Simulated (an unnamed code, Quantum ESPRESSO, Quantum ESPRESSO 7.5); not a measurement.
## STM maps of Zr2CCl2 MXene, 1 layer

Aim: filled- and empty-state images of Zr2CCl2 MXene, 1 layer in the Tersoff-Hamann picture.

Method: plane-wave DFT, LDA, GBRV ultrasoft pseudopotentials (geometry and cross-check by the unnamed code with PAW datasets; geometry under PBE), in Quantum ESPRESSO 7.5.

## (1) Set-up

The cell holds 5 atoms: 2 Cl, 2 Zr and 1 C. Cell: a = 3.289 Å, b = 3.289 Å, c = 22.133 Å, α = 90.0°, β = 90.0°, γ = 120.0°. It derives from Zr2CCl2. Vacuum lies along c.

## (2) Geometry from the unnamed code

The geometry comes first, from a plane-wave PAW code, so that the later runs on this slab share one structure.

The input, input.yaml:

```yaml
crystal:
  lattice:
    - [3.289, 0.0, 0.0]
    - [-1.6445, 2.848357553, 0.0]
    - [0.0, 0.0, 22.1328385145]
  atoms:
    - { symbol: Cl, position: [0.3333333333, 0.6666666667, 0.3614538639] }
    - { symbol: Zr, position: [0.6666666667, 0.3333333333, 0.4413653259] }
    - { symbol: C, position: [0.0, 0.0, 0.5] }
    - { symbol: Zr, position: [0.3333333333, 0.6666666667, 0.5586346741] }
    - { symbol: Cl, position: [0.6666666667, 0.3333333333, 0.6385461361] }
kpoints:
  mp_grid: { grid: [12, 12, 1] }
hamiltonian:
  xc: pbe
scf:
  occupations: { method: fermi_dirac, width: 0.05 }
  convergence: { dr2_threshold: 1.0e-08 }
relax:
  f_tol: 0.02
output:
  write_potential: true
  write_density: true
  volumetric_format: npy
```

On the command line:

```
> dft run input.yaml --threads 4 --pin off --max-ram 8192MiB --backend cpu --events-out ev --progress --plain --runs-dir out
```

Numbers of over 12 decimals in the logs are rounded to 6 here.

What it wrote:

```text
Engine: dft, aarch64-unknown-linux-gnu
Pseudopotentials: kind: paw
Pseudopotential: Cl, paw, valence charge 7, recommended cutoff 420 eV (normal), Cl.paw
Pseudopotential: Zr, paw, valence charge 12, recommended cutoff 420 eV (normal), Zr.paw
Pseudopotential: C, paw, valence charge 4, recommended cutoff 420 eV (normal), C.paw
Functional definition: PBE
  parameter kappa = 0.804
  parameter beta = 0.066725
  exchange = pbe_x(kappa = kappa, mu = beta*pi^2/3)
  correlation = pbe_c(beta = beta)
Crystal: 5 atoms, lattice volume = 207.346 Å³
Basis set: ecut = 420 eV, 4117 PW (Γ), exchange–correlation on 48×48×300 points (8 copies of the dense FFT grid, shifted against one another)
Bands: 26, of which v1, the nominal top of the filled ones, is band 21 counted from 1 (20 counted from 0)
Symmetry: 12 space group operations
Space group: P-3m1 (ITA 164), of the structure as read, at distance tolerance 5.9e-5 Å
k-points: 19 of 144
Non-local potential: Cl, projectors of the file, l = 0: 2, l = 1: 2, l = 2: 2
Non-local potential: Zr, projectors of the file, l = 0: 3, l = 1: 2, l = 2: 2, l = 3: 2
Non-local potential: C, projectors of the file, l = 0: 2, l = 1: 2, l = 2: 1
PAW form: soft (Blöchl's): semilocal exchange-correlation on the pseudo side does not see the compensation charge
PAW one-centre angular grid: Cl, 110 points (default); XC on 64 Gauss nodes
PAW one-centre angular grid: Zr, 590 points (default); XC on 64 Gauss nodes
PAW one-centre angular grid: C, 110 points (default); XC on 64 Gauss nodes
Initial density: superposition of atomic densities (neutral atoms: chi_scale 0, normalization atom), corrected by the library's trained network
Initial wavefunctions: pseudopotential atomic-orbital guess
Functional: x = pbe(κ = 0.804, μ = 0.219515), c = pbe(β = 0.066725)
SCF iter   1: F=—  HF=-10784.841167 eV  |F-HF|=—  |Δ(HF+E_count)|=         —  Δρ=3.09e-3  dr2=1.40e-1  ethr=1.77e-3  ⟨swp⟩=7.7  Hψ=2586  notcnv=0
preconditioner: auto → LDOS  [insulator: Δε(μ)=0.131 eV  Ē_g=9.122 eV  σ=0.050 eV  W_gap=0.53  n_scr=14 (ndim 8)  ℏωp=13.1 eV  f_vac=0.580  D(μ)=1.62/eV (n_scr^D=8)  ε∞_Penn≈3.1  β→1.0]
SCF iter   2: F=—  HF=-10784.826889 eV  |F-HF|=—  |Δ(HF+E_count)|=   1.43e-2  Δρ=2.83e-3  dr2=3.53e-2  ethr=3.32e-4  ⟨swp⟩=3.1  Hψ=991  notcnv=0  defer=5
SCF iter   3: F=—  HF=-10784.819418 eV  |F-HF|=—  |Δ(HF+E_count)|=   7.47e-3  Δρ=6.96e-4  dr2=1.98e-3  ethr=8.40e-5  ⟨swp⟩=2.0  Hψ=783  notcnv=0  defer=5
SCF iter   4: F=—  HF=-10784.819057 eV  |F-HF|=—  |Δ(HF+E_count)|=   3.61e-4  Δρ=1.60e-4  dr2=9.38e-5  ethr=4.72e-6  ⟨swp⟩=2.1  Hψ=723  notcnv=0  defer=5
SCF iter   5: F=—  HF=-10784.819062 eV  |F-HF|=—  |Δ(HF+E_count)|=   4.97e-6  Δρ=6.36e-5  dr2=7.95e-6  ethr=2.23e-7  ⟨swp⟩=2.8  Hψ=935  notcnv=0  defer=5
SCF iter   6: F=—  HF=-10784.818960 eV  |F-HF|=—  |Δ(HF+E_count)|=   1.02e-4  Δρ=1.56e-5  dr2=3.06e-7  ethr=1.89e-8  ⟨swp⟩=2.3  Hψ=760  notcnv=0  defer=5
SCF iter   7: F=—  HF=-10784.818960 eV  |F-HF|=—  |Δ(HF+E_count)|=   6.35e-7  Δρ=4.50e-6  dr2=2.87e-8  ethr=7.29e-10  ⟨swp⟩=2.1  Hψ=873  notcnv=0  defer=5
SCF iter   8: F=-10784.818961 eV  HF=-10784.818961 eV  |F-HF|=6.74e-9  |Δ(HF+E_count)|=   4.55e-8  Δρ=1.06e-6  dr2=1.16e-9  ethr=2.38e-11  ⟨swp⟩=9.7  Hψ=3538  notcnv=0
SCF 1 converged in 8 iterations: F = -10784.818961 eV  dr2 = 1.16e-9
  greatest PAW one-centre occupation: 0.996 electrons in one spin orbital (limit 2), on the Zr atom at site 3 (counted from 0), in its partial waves of l = 0
relax step   1: F+E_penalty+E_count = -10784.81896055 eV  Δ(F+E_penalty+E_count) = +0.000e0 eV  max|allowed force component| = 1.505e0 eV/Å  Δτ_max = 0.0000 Å  (8 SCF iters, accepted)
Initial density: handed on by an earlier stage of this run
Initial wavefunctions: those handed on with the density
iter 1 solved again at ethr=5.68e-4 eV; its pass at ethr=3.10e-3 eV (dr2=2.39e-1 eV) is discarded
SCF iter   1: F=—  HF=-10784.867119 eV  |F-HF|=—  |Δ(HF+E_count)|=         —  Δρ=8.75e-3  dr2=2.40e-1  ethr=5.68e-4  ⟨swp⟩=1.8  Hψ=2365  notcnv=0  defer=3
preconditioner: auto → LDOS  [insulator: Δε(μ)=0.115 eV  Ē_g=9.102 eV  σ=0.050 eV  W_gap=0.50  n_scr=14 (ndim 8)  ℏωp=13.1 eV  f_vac=0.583  D(μ)=1.04/eV (n_scr^D=6)  ε∞_Penn≈3.1  β→1.0]
SCF iter   2: F=—  HF=-10784.933123 eV  |F-HF|=—  |Δ(HF+E_count)|=   6.60e-2  Δρ=1.21e-2  dr2=5.11e-1  ethr=5.68e-4  ⟨swp⟩=4.2  Hψ=1113  notcnv=0  defer=3
SCF iter   3: F=—  HF=-10784.816209 eV  |F-HF|=—  |Δ(HF+E_count)|=   1.17e-1  Δρ=3.10e-3  dr2=3.16e-2  ethr=5.68e-4  ⟨swp⟩=2.1  Hψ=947  notcnv=0  defer=5
SCF iter   4: F=—  HF=-10784.809127 eV  |F-HF|=—  |Δ(HF+E_count)|=   7.08e-3  Δρ=3.39e-4  dr2=8.33e-4  ethr=7.54e-5  ⟨swp⟩=2.0  Hψ=774  notcnv=0  defer=5
SCF iter   5: F=—  HF=-10784.808970 eV  |F-HF|=—  |Δ(HF+E_count)|=   1.57e-4  Δρ=1.54e-4  dr2=9.39e-5  ethr=1.98e-6  ⟨swp⟩=3.2  Hψ=1009  notcnv=0  defer=5
SCF iter   6: F=—  HF=-10784.809012 eV  |F-HF|=—  |Δ(HF+E_count)|=   4.20e-5  Δρ=4.46e-5  dr2=4.50e-6  ethr=2.24e-7  ⟨swp⟩=2.0  Hψ=670  notcnv=0  defer=5
SCF iter   7: F=—  HF=-10784.808902 eV  |F-HF|=—  |Δ(HF+E_count)|=   1.10e-4  Δρ=1.07e-5  dr2=2.18e-7  ethr=1.07e-8  ⟨swp⟩=2.1  Hψ=862  notcnv=0  defer=5
SCF iter   8: F=—  HF=-10784.808902 eV  |F-HF|=—  |Δ(HF+E_count)|=   2.98e-8  Δρ=2.65e-6  dr2=1.06e-8  ethr=5.18e-10  ⟨swp⟩=2.1  Hψ=857  notcnv=0  defer=5
SCF iter   9: F=-10784.808902 eV  HF=-10784.808902 eV  |F-HF|=4.98e-9  |Δ(HF+E_count)|=   4.28e-8  Δρ=6.50e-7  dr2=7.20e-10  ethr=2.38e-11  ⟨swp⟩=9.8  Hψ=3502  notcnv=0
SCF 2 converged in 9 iterations: F = -10784.808902 eV  dr2 = 7.20e-10
relax step   2: F+E_penalty+E_count = -10784.80890221 eV  Δ(F+E_penalty+E_count) = +1.006e-2 eV  max|allowed force component| = 1.752e0 eV/Å  Δτ_max = 0.1142 Å  (9 SCF iters, rejected (line search))
SCF iter   1: F=—  HF=-10784.925156 eV  |F-HF|=—  |Δ(HF+E_count)|=         —  Δρ=5.18e-3  dr2=7.69e-2  ethr=2.09e-3  ⟨swp⟩=4.3  Hψ=1328  notcnv=0  defer=5
preconditioner: auto → LDOS  [metal: Δε(μ)=0.012 eV  Ē_g=9.028 eV  σ=0.050 eV  W_gap=0.06  n_scr=14 (ndim 8)  ℏωp=13.1 eV  f_vac=0.580  D(μ)=2.07/eV (n_scr^D=8)  β→1.0]
SCF iter   2: F=—  HF=-10784.915124 eV  |F-HF|=—  |Δ(HF+E_count)|=   1.00e-2  Δρ=3.49e-3  dr2=3.70e-2  ethr=1.83e-4  ⟨swp⟩=2.6  Hψ=972  notcnv=0  defer=6
SCF iter   3: F=—  HF=-10784.907444 eV  |F-HF|=—  |Δ(HF+E_count)|=   7.68e-3  Δρ=6.55e-4  dr2=1.42e-3  ethr=8.81e-5  ⟨swp⟩=2.1  Hψ=786  notcnv=0  defer=6
SCF iter   4: F=—  HF=-10784.907248 eV  |F-HF|=—  |Δ(HF+E_count)|=   1.97e-4  Δρ=1.91e-4  dr2=9.91e-5  ethr=3.38e-6  ⟨swp⟩=2.8  Hψ=827  notcnv=0  defer=6
SCF iter   5: F=—  HF=-10784.907243 eV  |F-HF|=—  |Δ(HF+E_count)|=   5.06e-6  Δρ=5.41e-5  dr2=4.85e-6  ethr=2.36e-7  ⟨swp⟩=2.4  Hψ=805  notcnv=0  defer=6
SCF iter   6: F=—  HF=-10784.907127 eV  |F-HF|=—  |Δ(HF+E_count)|=   1.15e-4  Δρ=1.45e-5  dr2=2.84e-7  ethr=1.15e-8  ⟨swp⟩=2.5  Hψ=911  notcnv=0  defer=6
SCF iter   7: F=—  HF=-10784.907128 eV  |F-HF|=—  |Δ(HF+E_count)|=   4.33e-7  Δρ=2.88e-6  dr2=1.86e-8  ethr=6.76e-10  ⟨swp⟩=2.2  Hψ=821  notcnv=0  defer=6
SCF iter   8: F=-10784.907128 eV  HF=-10784.907128 eV  |F-HF|=8.98e-9  |Δ(HF+E_count)|=   1.57e-8  Δρ=7.68e-7  dr2=9.00e-10  ethr=2.38e-11  ⟨swp⟩=9.8  Hψ=3604  notcnv=0
SCF 3 converged in 8 iterations: F = -10784.907128 eV  dr2 = 9.00e-10
relax step   3: F+E_penalty+E_count = -10784.90712787 eV  Δ(F+E_penalty+E_count) = -8.817e-2 eV  max|allowed force component| = 8.708e-2 eV/Å  Δτ_max = 0.0464 Å  (8 SCF iters, accepted)
SCF iter   1: F=—  HF=-10784.908036 eV  |F-HF|=—  |Δ(HF+E_count)|=         —  Δρ=3.80e-4  dr2=1.19e-3  ethr=3.59e-5  ⟨swp⟩=2.2  Hψ=974  notcnv=0  defer=6
preconditioner: auto → LDOS  [metal: Δε(μ)=0.023 eV  Ē_g=9.056 eV  σ=0.050 eV  W_gap=0.11  n_scr=14 (ndim 8)  ℏωp=13.1 eV  f_vac=0.579  D(μ)=1.96/eV (n_scr^D=8)  β→1.0]
SCF iter   2: F=—  HF=-10784.907913 eV  |F-HF|=—  |Δ(HF+E_count)|=   1.22e-4  Δρ=2.83e-4  dr2=4.04e-4  ethr=2.82e-6  ⟨swp⟩=2.0  Hψ=834  notcnv=0  defer=6
SCF iter   3: F=—  HF=-10784.907835 eV  |F-HF|=—  |Δ(HF+E_count)|=   7.82e-5  Δρ=8.69e-5  dr2=3.30e-5  ethr=9.61e-7  ⟨swp⟩=2.6  Hψ=824  notcnv=0  defer=6
SCF iter   4: F=—  HF=-10784.907819 eV  |F-HF|=—  |Δ(HF+E_count)|=   1.61e-5  Δρ=1.85e-5  dr2=1.14e-6  ethr=7.85e-8  ⟨swp⟩=2.6  Hψ=736  notcnv=0  defer=6
SCF iter   5: F=—  HF=-10784.907704 eV  |F-HF|=—  |Δ(HF+E_count)|=   1.14e-4  Δρ=4.93e-6  dr2=4.71e-8  ethr=2.72e-9  ⟨swp⟩=2.2  Hψ=812  notcnv=0  defer=6
SCF iter   6: F=-10784.907704 eV  HF=-10784.907704 eV  |F-HF|=2.09e-8  |Δ(HF+E_count)|=   5.99e-8  Δρ=1.37e-6  dr2=2.75e-9  ethr=2.38e-11  ⟨swp⟩=10.4  Hψ=3818  notcnv=0
SCF 4 converged in 6 iterations: F = -10784.907704 eV  dr2 = 2.75e-9
relax step   4: F+E_penalty+E_count = -10784.90770434 eV  Δ(F+E_penalty+E_count) = -5.765e-4 eV  max|allowed force component| = 1.713e-2 eV/Å  Δτ_max = 0.0097 Å  (6 SCF iters, accepted)
NSCF: frozen V_eff on 19 k-points
the band table was solved once a step of the walk had ended and its energy, with any forces and stress, was formed, with the checks that follow a solve (2834 applications of the Hamiltonian). They found nothing against the state; the energy, forces and stress were not computed again (output.eigenvalues in the input reference)
WARN: The input density's exchange-correlation potential varies sharply where the density is thin. Do not read a vacuum level from v_tot or v_xc, or from such a field of the output density. On a cell that repeats whose density bears no net charge and no dipole along the vacuum's axis use v_es (v_loc + v_h of the components); under efield.dipole_correction with no amplitude use v_es + v_field, which holds any external [...]
SCF converged after 6 iterations
Free energy (F): -10784.907704 eV
Harris-Foulkes:  -10784.907704 eV  (|F-HF|=2.09e-8)
Internal energy: -10784.892110 eV  (E = F + TS)
E sigma→0 (E₀):  -10784.899907 eV
Entropy (-TS):   -0.015595 eV (-3.119 meV/atom)
Fermi energy:    2.386584 eV
--- Per-component energies (eV) ---
  E_band       = -597.427983
  E_kinetic    = 1087.109960
  E_local      = -30220.492609  (includes V_loc(G=0)·N_el)
  E_nonlocal   = 241.400511
  E_hartree    = 14573.484920
  E_xc         = -590.986007
  E_vxc        = -692.754883  (∫ρ·V_xc dr)
  E_paw        = -7324.836531  (= ΣΔE_a)
  E_vpaw       = -159.659087  (= ΣTr[D̂ρ^β])
  E_aug_tail   = 0.000235  (compensation charges beyond the density's cutoff)
  E_ewald      = 11449.427412
  E_smearing   = -0.015595  (= −TS)
  E_closure    = -0.000000  (closes the sum)
  Σ components = -10784.907704   (vs F -10784.907704, Δ=0.00e0)
--- Forces (eV/Å), atoms counted from 1 ---
  atom   1  Cl    -0.00000000    -0.00000000     0.01713417
  atom   2  Zr    -0.00000000     0.00000000    -0.00324566
  atom   3  C     -0.00000000     0.00000000     0.00000000
  atom   4  Zr    -0.00000000    -0.00000000     0.00324566
  atom   5  Cl     0.00000000     0.00000000    -0.01713417
  max |Σ_I F_I| component: 1.39e-17 eV/Å
--- Band table (eV; the first three rows and the last of 19) ---
  k-point 0: bands = [... 17 lower, -1.2238, -0.0538, -0.0538, 2.3098, 2.7137, 2.7137, 4.6807, 4.6807, ... 1 higher]
  k-point 1: bands = [... 17 lower, -1.2736, -0.3859, -0.1384, 2.2987, 2.5657, 2.8711, 4.4032, 4.6661, ... 1 higher]
  k-point 2: bands = [... 17 lower, -1.3452, -0.8974, -0.2839, 1.7247, 2.8310, 3.3101, 4.1483, 4.7519, ... 1 higher]
  k-point 18: bands = [... 17 lower, -1.3970, -1.3970, -0.7810, 2.9389, 3.6804, 3.6804, 4.6222, 5.6576, ... 1 higher]
--- Relaxed structure (4 steps of the walk, 3 accepted, 0 SCFs on fresh bases) ---
  F+E_penalty+E_count = -10784.90770434 eV   max|allowed force component| = 1.713e-2 eV/Å
  atoms:
    - { symbol: Cl, position: [0.333333, 0.666667, 0.360007] }
    - { symbol: Zr, position: [0.666667, 0.333333, 0.443483] }
    - { symbol: C, position: [0, 0, 0.500000] }
    - { symbol: Zr, position: [0.333333, 0.666667, 0.556517] }
    - { symbol: Cl, position: [0.666667, 0.333333, 0.639993] }
```

Run time: 5.6 s. Hardware: 4 threads of Arm Neoverse V2, shared host; peak memory 0.56 GiB; 21 s of CPU time.

Step by step:

| step | energy less that of the first step (eV) | largest force component (eV/Å) |
| --- | --- | --- |
| 1 | 0.0000 | 1.5047 |
| 2 | 0.0101 | 1.7519 |
| 3 | -0.0882 | 0.0871 |
| 4 | -0.0887 | 0.0171 |

Relaxation step 2 was tried and not accepted.

Forces are held to the 12 operations that the run works with; a distortion that breaks them can't arise in this run.

The atoms that moved most (Å):

| atom | dx | dy | dz | length |
| --- | --- | --- | --- | --- |
| Zr2 | 0.000 | 0.000 | 0.047 | 0.047 |
| Zr4 | 0.000 | 0.000 | -0.047 | 0.047 |
| Cl5 | 0.000 | 0.000 | 0.032 | 0.032 |
| Cl1 | 0.000 | 0.000 | -0.032 | 0.032 |

Final coordinates:

```xyz
5
Lattice="3.2890 0.0000 0.0000 -1.6445 2.8484 0.0000 0.0000 0.0000 22.1328" Properties=species:S:1:pos:R:3
Cl    0.0000    1.8989    7.9680
Zr    1.6445    0.9495    9.8155
C     0.0000    0.0000   11.0664
Zr    0.0000    1.8989   12.3173
Cl    1.6445    0.9495   14.1649
```

The relaxation lowers the energy by 18 meV an atom.

Read from the output:

```
free energy             : -10784.9077 eV
energy at zero smearing : -10784.8999 eV
smearing term TS        : 0.01559 eV
Fermi energy            : 2.387 eV
symmetry operations     : 12
```

[end of part 1 of 4]

[Logs are printed without paths, hosts, clocks, repeated set-up lines and the standing remarks that a program may print on its own settings, such as how far it seeks lower states.]

[Hosts, paths, dates, database ids (printed as entryN), source tags and the programs' standing remarks are cut or masked in the printed files.]

[Maps of the electrostatic potential energy from the unnamed code leave out the sawtooth potential of an applied field or a dipole correction, so their vacuum need not be flat; planar profiles and work functions include it.]
